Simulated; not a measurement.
## A low-energy model for MnTlF3 (cubic perovskite) (Pm-3m): bands, U and J

Wanted: the parameters of a Hubbard-Kanamori model for MnTlF3 (cubic perovskite) (Pm-3m).

Main program and level: unnamed code; non-magnetic LDA, then constrained RPA, plane waves, PAW.

The structure was built from a prototype and need not be the compound's stable phase.

## Step 1: The structure

The structure is cubic, space group Pm-3m (No. 221). Conventional cell: a = 3.950 Å, b = 3.950 Å, c = 3.950 Å, α = 90.00°, β = 90.00°, γ = 90.00°. Tl has 12 F at 2.79 Å nearest. Nearest to Mn lie 6 F at 1.97 Å. Nearest to F lie 2 Mn at 1.97 Å. Farther neighbours and most contacts between anions are not listed.

As a file:

```cif
data_structure
_symmetry_space_group_name_H-M 'Pm-3m'
_symmetry_Int_Tables_number 221
_cell_length_a 3.9499
_cell_length_b 3.9499
_cell_length_c 3.9499
_cell_angle_alpha 90.000
_cell_angle_beta 90.000
_cell_angle_gamma 90.000
_cell_volume 61.63
loop_
_atom_site_label
_atom_site_type_symbol
_atom_site_symmetry_multiplicity
_atom_site_Wyckoff_symbol
_atom_site_fract_x
_atom_site_fract_y
_atom_site_fract_z
_atom_site_occupancy
Tl1 Tl 1 a 0.00000 0.00000 0.00000 1
Mn1 Mn 1 b 0.50000 0.50000 0.50000 1
F1 F 3 c 0.00000 0.50000 0.50000 1
```

The structure was relaxed with LDA. The structure type comes from a generator and need not be one that this composition takes. The structure was generated from a model, not taken from a measurement. The runs that relaxed it are not among those shown. The program's search for lower electronic states was switched off, so nothing shows that the state found is the lowest. Spin-orbit coupling is left out unless a step names it. The default PAW set here is soft_2. Its files were made with PBE.

## Step 2: LDA bands and orbital weights

This step: DFT, LDA, plane waves, PAW.

File input.yaml:

```yaml
crystal:
  lattice:
    - [0.0, -3.94994614, 0.0]
    - [0.0, 0.0, 3.94994614]
    - [-3.94994614, 0.0, 0.0]
  atoms:
    - { symbol: Tl, position: [0.0, 0.0, 0.0] }
    - { symbol: Mn, position: [0.5, 0.5, 0.5] }
    - { symbol: F, position: [0.5, 0.5, 0.0] }
    - { symbol: F, position: [0.5, 0.0, 0.5] }
    - { symbol: F, position: [0.0, 0.5, 0.5] }
kpoints:
  mp_grid: { grid: [6, 6, 6] }
  band_path:
    path:
      - [[0.0, 0.0, 0.0], [0.0, 0.5, 0.0], [0.5, 0.5, 0.0], [0.0, 0.0, 0.0], [0.5, 0.5, 0.5], [0.0, 0.5, 0.0]]
      - [[0.5, 0.5, 0.5], [0.5, 0.5, 0.0]]
    npoints: 10
hamiltonian:
  xc: lda
scf:
  occupations: { method: gaussian, width: 0.08 }
  n_extra_bands: 19
  max_iter: 150
  lower_state_search: "off"
output:
  eigenvalues: true
  forces: true
  stress: true
  fatbands: true
  write_density: true
  write_potential: true
  elf: true
  volumetric_format: npy
```

Run with:

```console
dft run input.yaml --threads 4 --pin off --max-ram 9216MiB --backend cpu --events-out ev --progress --plain --runs-dir out
```

Numbers of over 12 decimals in the logs are rounded to 6 here.

Output:

```text
scf.n_extra_bands = 19 over 25 filled bands (N_el = 49.0): the run solves 44 bands
Engine: dft, x86_64-unknown-linux-gnu
Pseudopotentials: kind: paw
Pseudopotential: Tl, paw, valence charge 13, recommended cutoff 420 eV (normal), Tl.paw
Pseudopotential: Mn, paw, valence charge 15, recommended cutoff 420 eV (normal), Mn.paw
Pseudopotential: F, paw, valence charge 7, recommended cutoff 420 eV (normal), F.paw
Functional definition: SPW92
  exchange = slater_x
  correlation = pw_c
Crystal: 5 atoms, lattice volume = 61.627 Å³
Basis set: ecut = 420 eV, 1213 PW (Γ)
Bands: 44, of which v1, the nominal top of the filled ones, is band 25 counted from 1 (24 counted from 0)
Symmetry: 48 space group operations
Space group: Pm-3m (ITA 221), of the structure as read, at distance tolerance 3.9e-5 Å
k-points: 20 of 216
Non-local potential: Tl, projectors of the file, l = 0: 2, l = 1: 2, l = 2: 2, l = 3: 1
Non-local potential: Mn, projectors of the file, l = 0: 3, l = 1: 2, l = 2: 3, l = 3: 1
Non-local potential: F, projectors of the file, l = 0: 2, l = 1: 2, l = 2: 1
PAW form: soft (Blöchl's): semilocal exchange-correlation on the pseudo side does not see the compensation charge
PAW frozen core: Tl, regenerated for the run's functional, and the local potential with it (the file was generated under x = pbe(κ = 0.804, μ = 0.219515), c = pbe(β = 0.066725))
PAW frozen core: Mn, regenerated for the run's functional, and the local potential with it (the file was generated under x = pbe(κ = 0.804, μ = 0.219515), c = pbe(β = 0.066725))
PAW frozen core: F, regenerated for the run's functional, and the local potential with it (the file was generated under x = pbe(κ = 0.804, μ = 0.219515), c = pbe(β = 0.066725))
PAW one-centre angular grid: Tl, 590 points (default); XC on 64 Gauss nodes
PAW one-centre angular grid: Mn, 590 points (default); XC on 64 Gauss nodes
PAW one-centre angular grid: F, 110 points (default); XC on 64 Gauss nodes
Initial density: superposition of atomic densities (neutral atoms: chi_scale 0, normalization atom), corrected by the library's trained network
Initial wavefunctions: pseudopotential atomic-orbital guess
Functional: x = slater, c = lda
SCF iter   1: F=—  HF=-17368.511810 eV  |F-HF|=—  |Δ(HF+E_count)|=         —  Δρ=2.17e-2  dr2=1.84e-1  ethr=1.77e-3  ⟨swp⟩=5.7  Hψ=3649  notcnv=0  defer=126
preconditioner: auto → Kerker (q_TF=auto, 2.626 Å⁻¹)  [metal: Δε(μ)=0.005 eV  Ē_g=21.330 eV  σ=0.080 eV  W_gap=0.03  n_scr=18 (ndim 8)  ℏωp=30.3 eV  f_vac=0.003  D(μ)=6.94/eV (n_scr^D=92)]
SCF iter   2: F=—  HF=-17368.465786 eV  |F-HF|=—  |Δ(HF+E_count)|=   4.60e-2  Δρ=8.67e-3  dr2=3.60e-2  ethr=3.75e-4  ⟨swp⟩=2.0  Hψ=1151  notcnv=0  defer=253
SCF iter   3: F=—  HF=-17368.456181 eV  |F-HF|=—  |Δ(HF+E_count)|=   9.61e-3  Δρ=1.89e-3  dr2=1.62e-3  ethr=7.35e-5  ⟨swp⟩=2.1  Hψ=944  notcnv=0  defer=253
SCF iter   4: F=—  HF=-17368.455826 eV  |F-HF|=—  |Δ(HF+E_count)|=   3.55e-4  Δρ=4.92e-4  dr2=1.57e-4  ethr=3.31e-6  ⟨swp⟩=1.6  Hψ=707  notcnv=0  defer=253
SCF iter   5: F=—  HF=-17368.455801 eV  |F-HF|=—  |Δ(HF+E_count)|=   2.52e-5  Δρ=1.30e-4  dr2=1.97e-5  ethr=3.21e-7  ⟨swp⟩=2.2  Hψ=919  notcnv=0  defer=253
SCF iter   6: F=—  HF=-17368.455795 eV  |F-HF|=—  |Δ(HF+E_count)|=   6.09e-6  Δρ=5.12e-5  dr2=4.18e-6  ethr=4.03e-8  ⟨swp⟩=1.9  Hψ=694  notcnv=0  defer=253
SCF iter   7: F=—  HF=-17368.455793 eV  |F-HF|=—  |Δ(HF+E_count)|=   1.57e-6  Δρ=1.47e-5  dr2=1.30e-7  ethr=8.52e-9  ⟨swp⟩=2.4  Hψ=904  notcnv=0  defer=253
SCF iter   8: F=-17368.455793 eV  HF=-17368.455793 eV  |F-HF|=3.62e-9  |Δ(HF+E_count)|=   9.71e-9  Δρ=5.13e-6  dr2=1.09e-8  ethr=2.04e-10  ⟨swp⟩=14.2  Hψ=6076  notcnv=0
SCF 1 converged in 8 iterations: F = -17368.455793 eV  dr2 = 1.09e-8
  greatest PAW one-centre occupation: 1.001 electrons in one spin orbital (limit 2), on the Mn atom at site 1 (counted from 0), in its partial waves of l = 1
NSCF: frozen V_eff on 62 k-points
SCF converged after 8 iterations
Free energy (F): -17368.455793 eV
Harris-Foulkes:  -17368.455793 eV  (|F-HF|=3.62e-9)
Internal energy: -17368.433759 eV  (E = F + TS)
E sigma→0 (E₀):  -17368.444776 eV
Entropy (-TS):   -0.022034 eV (-4.407 meV/atom)
Fermi energy:    11.308318 eV
--- Per-component energies (eV) ---
  E_band       = -298.718003
  E_kinetic    = 1255.100826
  E_local      = -4624.181343  (includes V_loc(G=0)·N_el)
  E_nonlocal   = 801.771246
  E_hartree    = 1816.947123
  E_xc         = -575.882367
  E_vxc        = -590.990140  (∫ρ·V_xc dr)
  E_paw        = -11672.720017  (= ΣΔE_a)
  E_vpaw       = -774.314876  (= ΣTr[D̂ρ^β])
  E_aug_tail   = 0.006066  (compensation charges beyond the density's cutoff)
  E_ewald      = -4370.057442
  E_core_change = 0.582147  (= ΣΔE_core)
  E_smearing   = -0.022034  (= −TS)
  E_closure    = 0.000000  (closes the sum)
  Σ components = -17368.455793   (vs F -17368.455793, Δ=0.00e0)
--- Forces (eV/Å), atoms counted from 1 ---
  atom   1  Tl    -0.00000000     0.00000000     0.00000000
  atom   2  Mn    -0.00000000    -0.00000000     0.00000000
  atom   3  F     -0.00000000     0.00000000     0.00000000
  atom   4  F     -0.00000000     0.00000000    -0.00000000
  atom   5  F     -0.00000000     0.00000000    -0.00000000
  max |Σ_I F_I| component: 1.26e-28 eV/Å
--- Stress (GPa, compression-positive) ---
        0.052088      -0.000000      -0.000000
       -0.000000       0.052088       0.000000
       -0.000000       0.000000       0.052088
  P = ⅓ Tr σ = 0.0521 GPa (0.521 kbar)
--- Band table (eV; the first three rows and the last of 20) ---
  k-point 0: bands = [... 21 lower, 5.0525, 10.4289, 10.4289, 10.4289, 11.2117, 11.2117, 17.2609, 17.2609, ... 15 higher]
  k-point 1: bands = [... 21 lower, 6.1241, 10.4254, 10.6009, 10.6009, 11.2140, 11.5542, 15.4502, 17.1756, ... 15 higher]
  k-point 2: bands = [... 21 lower, 7.3894, 10.4184, 10.9328, 10.9328, 11.2184, 11.9502, 13.5239, 17.0047, ... 15 higher]
  k-point 19: bands = [... 21 lower, 6.4485, 11.5745, 11.5745, 11.5745, 13.4691, 13.4691, 15.4760, 15.4760, ... 15 higher]
```

It took 3.4 s on 4 threads of Intel Xeon Platinum 8259CL at 2.50GHz (Skylake/Cascade Lake), shared host; peak memory 0.46 GiB; 11 s of CPU time.

This step gave:

- pressure: 0.05209 GPa

The electronic bands at the labelled points (eV, zero at the Fermi level):

```
    point  band 22  band 23  band 24  band 25  band 26  band 27  band 28  band 29
        Γ    -6.26    -0.88    -0.88    -0.88    -0.10    -0.10     5.95     5.95
  halfway    -4.55    -0.89    -0.54    -0.54    -0.09     0.51     3.07     5.78
        X    -3.17    -0.89    -0.21    -0.21    -0.09     0.32     1.72     5.61
  halfway    -3.18    -0.53    -0.20     0.01     0.22     1.23     2.07     3.78
        M    -3.15    -0.18    -0.18     0.27     0.37     2.16     2.50     2.50
  halfway    -3.88    -0.56    -0.51    -0.28     0.18     0.99     3.07     3.69
        Γ    -6.26    -0.88    -0.88    -0.88    -0.10    -0.10     5.95     5.95
  halfway    -3.66    -0.34    -0.24    -0.24     1.00     1.00     2.77     4.11
        R    -4.86     0.27     0.27     0.27     2.16     2.16     4.17     4.17
  halfway    -3.53    -0.27    -0.01     0.04     1.00     1.56     2.51     3.45
        X    -3.17    -0.89    -0.21    -0.21    -0.09     0.32     1.72     5.61
jump to R    -4.86     0.27     0.27     0.27     2.16     2.16     4.17     4.17
  halfway    -3.97     0.02     0.02     0.27     1.29     2.16     3.19     3.19
        M    -3.15    -0.18    -0.18     0.27     0.37     2.16     2.50     2.50
```

Of the projections kept (Mn 3d, F 2p), the largest for each band there; the rest of the weight can lie on other orbitals:

```
point    band 22     band 23     band 24     band 25     band 26     band 27     band 28    band 29
    Γ  F 2p 0.97  Mn 3d 0.99  Mn 3d 0.99  Mn 3d 0.99  Mn 3d 0.94  Mn 3d 0.94   F 2p 0.08  F 2p 0.08
    X  F 2p 0.43  Mn 3d 0.99  Mn 3d 0.90  Mn 3d 0.90  Mn 3d 0.95  Mn 3d 0.37  Mn 3d 0.44  F 2p 0.03
    M  F 2p 0.27  Mn 3d 0.91  Mn 3d 0.91  Mn 3d 0.89  Mn 3d 0.88  Mn 3d 0.74   F 2p 0.14  F 2p 0.14
    Γ  F 2p 0.97  Mn 3d 0.99  Mn 3d 0.99  Mn 3d 0.99  Mn 3d 0.94  Mn 3d 0.94   F 2p 0.08  F 2p 0.08
    R          -  Mn 3d 0.90  Mn 3d 0.90  Mn 3d 0.90  Mn 3d 0.74  Mn 3d 0.74   F 2p 0.15  F 2p 0.15
    X  F 2p 0.43  Mn 3d 0.99  Mn 3d 0.90  Mn 3d 0.90  Mn 3d 0.95  Mn 3d 0.37  Mn 3d 0.44  F 2p 0.03
```

ELF in the ac plane at fractional y = 0.500, with atoms of Mn and F within 0.2 Å of it. It is the smooth field of the valence electrons, not physical close to the nuclei.

Values, 14 rows by 14 columns, each cell a mean:
```
0.02 0.02 0.04 0.22 0.61 0.80 0.72 0.63 0.75 0.77 0.51 0.14 0.03 0.02
0.03 0.03 0.03 0.12 0.41 0.70 0.78 0.78 0.77 0.63 0.31 0.08 0.03 0.03
0.17 0.13 0.06 0.05 0.14 0.30 0.43 0.48 0.40 0.24 0.10 0.05 0.08 0.14
0.57 0.47 0.22 0.08 0.08 0.11 0.09 0.08 0.10 0.10 0.08 0.10 0.31 0.51
0.79 0.75 0.51 0.16 0.13 0.29 0.34 0.32 0.34 0.24 0.10 0.24 0.63 0.77
0.70 0.76 0.71 0.26 0.13 0.48 0.72 0.77 0.69 0.34 0.10 0.40 0.77 0.75
0.48 0.68 0.75 0.31 0.10 0.49 0.82 0.89 0.77 0.32 0.08 0.48 0.78 0.63
0.64 0.74 0.72 0.28 0.12 0.49 0.76 0.82 0.72 0.34 0.09 0.43 0.78 0.72
0.80 0.79 0.60 0.20 0.14 0.38 0.49 0.49 0.48 0.29 0.11 0.30 0.70 0.80
0.67 0.58 0.30 0.10 0.10 0.14 0.12 0.10 0.13 0.13 0.08 0.14 0.41 0.61
0.27 0.20 0.08 0.05 0.10 0.20 0.28 0.31 0.26 0.16 0.08 0.05 0.12 0.22
0.05 0.04 0.03 0.08 0.30 0.60 0.72 0.75 0.71 0.51 0.22 0.06 0.03 0.04
0.02 0.02 0.04 0.20 0.58 0.79 0.74 0.68 0.76 0.75 0.47 0.13 0.03 0.02
0.02 0.02 0.05 0.27 0.67 0.80 0.64 0.48 0.70 0.79 0.57 0.17 0.03 0.02
```
Columns run along a (3.9 Å), rows up along c (3.9 Å). Atoms in or near the plane, at fractional coordinates: Mn at (0.50, 0.50), F at (0.50, 0.00), F at (0.00, 0.50).

Electrostatic potential energy in the ac plane at fractional y = 0.500, with atoms of Mn and F within 0.2 Å of it. With pseudopotentials it is smooth inside the atoms' cores, unlike the true potential.

Ten even steps from '0' (-43 eV) to '9' (14 eV), each cell a mean:
```
99999521269999
99999743589999
99999988899999
99999876789999
57998532368986
12786200037852
01585100026831
12686200037842
45897421258975
99999765689999
99999988899999
99999865799999
99999521279999
99999410159999
```
Columns run along a (3.9 Å; values clipped at the 3rd and 97th percentile), rows up along c (3.9 Å). Atoms in or near the plane, at fractional coordinates: Mn at (0.50, 0.50), F at (0.50, 0.00), F at (0.00, 0.50).

(Continued in part 2 of 2.)

[Paths, hosts, dates, memory and timing lines, banners, echoed tables and standing remarks are left out of the program output.]

[Logs are printed without paths, hosts, clocks, repeated set-up lines and the standing remarks that a program may print on its own settings, such as how far it seeks lower states.]

[Runs of the session that timed out or met a known fault of the program may be left out.]

[Hosts, paths, dates, database ids (printed as entryN), source tags and the programs' standing remarks are cut or masked in the printed files.]
